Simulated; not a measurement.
# Pt(111) / 4 layers Ag(111) / Pt(111): conductance against the span of the density's k-mesh, part 2 of 2

Wanted: the least effort in the span of the density's k-mesh that serves for the transmission of Pt(111) / 4 layers Ag(111) / Pt(111).

unnamed code; plane-wave DFT, PBE, PAW files; ballistic transport by layer matching (Landauer), zero bias.

So far, junction conductance per cell (G₀): step 4 (rung 3) 0.429; step 5 (k-mesh 12×12×1) 0.420. Also lead conductance per cell (G₀): step 4 1.74; step 5 1.68.

**6. Rung 5**

This rung of a ladder sets the span of the density's k-mesh to 40 Å.

File input.yaml:

```yaml
crystal:
  lattice:
    - [2.7731313745, 0.0, 0.0]
    - [-1.3865656872, 2.4016022183, 0.0]
    - [0.0, 0.0, 28.3584374045]
  atoms:
    - { symbol: Pt, position: [0.0, 0.0, 0.0399220213] }
    - { symbol: Pt, position: [0.3333333333, 0.6666666667, 0.119766064] }
    - { symbol: Pt, position: [0.6666666667, 0.3333333333, 0.1996101066] }
    - { symbol: Pt, position: [0.0, 0.0, 0.2794541493] }
    - { symbol: Ag, position: [0.3333333333, 0.6666666667, 0.364532128] }
    - { symbol: Ag, position: [0.6666666667, 0.3333333333, 0.4548440427] }
    - { symbol: Ag, position: [0.0, 0.0, 0.5451559573] }
    - { symbol: Ag, position: [0.3333333333, 0.6666666667, 0.635467872] }
    - { symbol: Pt, position: [0.6666666667, 0.3333333333, 0.7205458507] }
    - { symbol: Pt, position: [0.0, 0.0, 0.8003898934] }
    - { symbol: Pt, position: [0.3333333333, 0.6666666667, 0.880233936] }
    - { symbol: Pt, position: [0.6666666667, 0.3333333333, 0.9600779787] }
kpoints:
  mp_grid: { grid: [17, 17, 1] }
hamiltonian:
  xc: pbe
scf:
  occupations: { method: fermi_dirac, width: 0.1 }
output:
  transmission:
    leads: [[0, 1]]
    kmesh: [20, 20]
    e_range: [-0.27, 0.27]
    de: 0.036
```

On the command line:

```
dft run input.yaml --threads 4 --pin off --max-ram 8192MiB --backend cpu --events-out ev --progress --plain --runs-dir out
```

Numbers of over 12 decimals in the logs are rounded to 6 here.

What it wrote:

```text
[...]
Crystal: 12 atoms, lattice volume = 188.866 Å³
Basis set: ecut = 420 eV, 3695 PW (Γ)
Bands: 132, of which v1, the nominal top of the filled ones, is band 110 counted from 1 (109 counted from 0)
Symmetry: 12 space group operations
[...]
k-points: 33 of 289
[...]
--- Transmission ---
  basis      : 61 plane waves across, 45 finite elements along
  points     : 44, standing for a mesh of 20 x 20
[...]
filled         : 13.2 meV over the level at which it is neutral
    channels       : 1.632500e0 a spin
[...]
slowest decay  : 0.1398 /Å at (0.3500, 0.3000)
  junction   : crystal 0 to crystal 0, 0.70 to 26.79 Å
    transmission   : 4.216024e-1 a spin
[...]
resistance     : 1.4888e-3 Ω µm² beyond half of each lead's own
[key lines of the parts left out:]
SCF converged after 10 iterations
Free energy (F): -130546.252418 eV
Fermi energy:    21.154843 eV
```

It took 34 s on 4 threads of Arm Neoverse V2, shared host; peak memory 1.1 GiB.

Numbers from this step:

- free energy: -130546.2524 eV
- energy at zero smearing: -130546.0358 eV
- Fermi energy: 21.15 eV
- step of the lead's potential: 5 meV
- ballistic conductance of the lead: 1.97e15 S/m²
- estimated errors of the lead's conductance: 0, 6, 2 % (band edges, k-mesh, distance from neutral)
- lead conductance per cell: 1.694 G₀
- conductance of the junction: 5.01e14 S/m²
- junction conductance per cell: 0.4305 G₀
- estimated errors of the junction's conductance: 0.3, 0, 6.3, 80.9, 0.6 % (energy step, band edges, k-mesh, leads' steps, distance from neutral)
- area resistance that the stack adds (contact term taken off, spin by spin): 1.489 fΩ m²

The conductance of the junction is 5.0e14 S/m², 2.6 % over the 4.9e14 S/m² of the last finished run, within the error estimates, leads' steps apart, of 6.2 and 6.3 %. The estimate from the leads' steps, 81 %, is larger still.

**7. Rung 6**

This rung of a ladder sets the span of the density's k-mesh to 60 Å.

Edit input.yaml of step 6 so:

```diff
@@ -19,3 +19,3 @@
 kpoints:
-  mp_grid: { grid: [17, 17, 1] }
+  mp_grid: { grid: [25, 25, 1] }
 hamiltonian:
```

What it wrote:

```text
[...]
Crystal: 12 atoms, lattice volume = 188.866 Å³
Basis set: ecut = 420 eV, 3695 PW (Γ)
Bands: 132, of which v1, the nominal top of the filled ones, is band 110 counted from 1 (109 counted from 0)
Symmetry: 12 space group operations
[...]
k-points: 65 of 625
[...]
--- Transmission ---
  basis      : 61 plane waves across, 45 finite elements along
  points     : 44, standing for a mesh of 20 x 20
[...]
filled         : 11.8 meV over the level at which it is neutral
    channels       : 1.662500e0 a spin
[...]
slowest decay  : 0.1387 /Å at (0.3500, 0.3000)
  junction   : crystal 0 to crystal 0, 0.70 to 26.79 Å
    transmission   : 4.176140e-1 a spin
[...]
resistance     : 1.5062e-3 Ω µm² beyond half of each lead's own
[key lines of the parts left out:]
SCF converged after 9 iterations
Free energy (F): -130546.243928 eV
Fermi energy:    21.164302 eV
```

Elapsed: 43 s, on 4 threads; peak memory 1.4 GiB; 2.5 min of CPU time.

Numbers from this step:

* free energy: -130546.2439 eV
* energy at zero smearing: -130546.0227 eV
* Fermi energy: 21.16 eV
* step of the lead's potential: 3.5 meV
* estimated errors of the lead's conductance: 0, 6, 1.7 % (band edges, k-mesh, distance from neutral)
* lead conductance per cell: 1.697 G₀
* conductance of the junction: 4.97e14 S/m²
* junction conductance per cell: 0.4270 G₀
* estimated errors of the junction's conductance: 0.3, 0, 6.1, 58.9, 0.6 % (energy step, band edges, k-mesh, leads' steps, distance from neutral)
* area resistance that the stack adds (contact term taken off, spin by spin): 1.506 fΩ m²

The conductance of the junction is 5.0e14 S/m², 0.81 % under the 5.0e14 S/m² of the last finished run, within the error estimates, leads' steps apart, of 6.3 and 6.1 %. The estimate from the leads' steps, 59 %, is larger still.

**8. All levels side by side**

Times are for 4 threads of Arm Neoverse V2, shared host. The series side by side:

```csv
no.,rung (Å),conductance of the junction (S/m²),"area resistance that the stack adds (contact term taken off, spin by spin) (fΩ m²)",time,memory (GiB)
1,18,4.99e14,1.509,26 s,0.80
2,27,4.88e14,1.536,30 s,0.92
3,40,5.01e14,1.489,34 s,1.1
4,60,4.97e14,1.506,43 s,1.4
```

The runs together. The transmission, zone mean by energy, zero at the Fermi level:

```csv
energy (eV),18,27,40,60
-0.270,0.480,0.497,0.501,0.497
-0.234,0.485,0.476,0.495,0.489
-0.198,0.476,0.472,0.475,0.472
-0.162,0.480,0.462,0.469,0.466
-0.126,0.467,0.471,0.468,0.463
-0.090,0.449,0.451,0.464,0.462
-0.054,0.440,0.426,0.441,0.440
-0.018,0.427,0.414,0.430,0.425
0.018,0.420,0.412,0.422,0.418
0.054,0.420,0.421,0.427,0.424
0.090,0.430,0.420,0.423,0.421
0.126,0.435,0.424,0.421,0.419
0.162,0.469,0.443,0.431,0.432
0.198,0.473,0.471,0.458,0.459
0.234,0.514,0.528,0.465,0.468
0.270,0.554,0.559,0.482,0.496
```

**9. Outcome**

```
conductance, span of the density's k-mesh 18 : 0.4991×10¹⁵ S/m²
conductance, span of the density's k-mesh 27 : 0.4882×10¹⁵ S/m²
conductance, span of the density's k-mesh 40 : 0.5008×10¹⁵ S/m²
conductance, span of the density's k-mesh 60 : 0.4967×10¹⁵ S/m²
```

Over the ladder the conductance spans 14 %. Distance from the last rung (60, 43 s): 8: 11 % in 26 s; 12: 12 % in 26 s; 18: 0.49 % in 26 s; 27: 1.7 % in 30 s; 40: 0.82 % in 34 s. From 18 on, every rung lies within 2 % of the last, at 62 % of its time. The area resistance, a difference of two terms and so more sensitive, spans 1.49 to 1.54 fΩ m² over the rungs at advised settings. The last rung is a reference, not a proven limit, and errors from the settings that all rungs share don't show in this ladder. Spin-orbit coupling is left out, which matters for Pt. Among the rungs at advised settings, the program's estimate of the error from the leads' steps alone runs to 1640 %, although the steps are small; only longer leads would test it. Ag(111) is compressed by 4.0 % in plane to fit Pt(111), at its own atomic volume.

[Logs are printed without paths, hosts, clocks, repeated set-up lines and the standing remarks that a program may print on its own settings, such as how far it seeks lower states.]

[Hosts, paths, dates, database ids (printed as entryN), source tags and the programs' standing remarks are cut or masked in the printed files.]
